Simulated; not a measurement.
# Calculated records

## Y2MnNi2, from a guessed structure to a relaxed one

Symmetry: Cmmm, No. 65, orthorhombic system. The conventional cell has a = 3.790 Å, b = 13.132 Å, c = 3.686 Å, α = 90.00°, β = 90.00°, γ = 90.00°. Nearest to Y lie 6 Ni at 2.78 to 2.95 Å. Nearest to Ni lie 2 Ni at 2.38 Å and 1 Mn at 2.57 Å and 6 Y at 2.78 to 2.95 Å. Nearest to Mn lie 2 Ni at 2.57 Å. Farther neighbours are not listed.

- method: DFT, PBEsol, plane-wave PAW, files of the set soft_1, scalar-relativistic, ferromagnetic start, cell and ions relaxed at zero pressure; PAW set soft_1 (and 1 further level or step)
- program: unnamed code
- settings of one run: cutoff 420 eV, 8×8×8 k-mesh, Fermi-Dirac occupations, smearing width 0.05 eV, collinear spin, PAW set soft 1, starting moments 0 0 1 1 4 μB
- cost: 2 runs, 3 min in all on 4 threads of Arm Neoverse V1, shared host (the runs of this entry)
- notes: The run is spin-polarised, with a total moment of 3.56 μB a cell (absolute 4.36). Bands cross the Fermi level, so it is a metal or semimetal at this level.
- space group, relaxed: Cmmm
- conventional cell: a = 3.790, b = 13.132, c = 3.686 Å; α = 90.0°, β = 90.0°, γ = 90.0°
- volume per atom: 18.34 Å³ (guess 17.61)
- total moment: 3.56 μB in the cell of 5 atoms

Y2MnNi2 relaxes to Cmmm with a = 3.790, b = 13.132 and c = 3.686 Å. The guessed volume was 4 % too small.

[Hosts, paths, dates, database ids (printed as entryN), source tags and the programs' standing remarks are cut or masked in the printed files.]
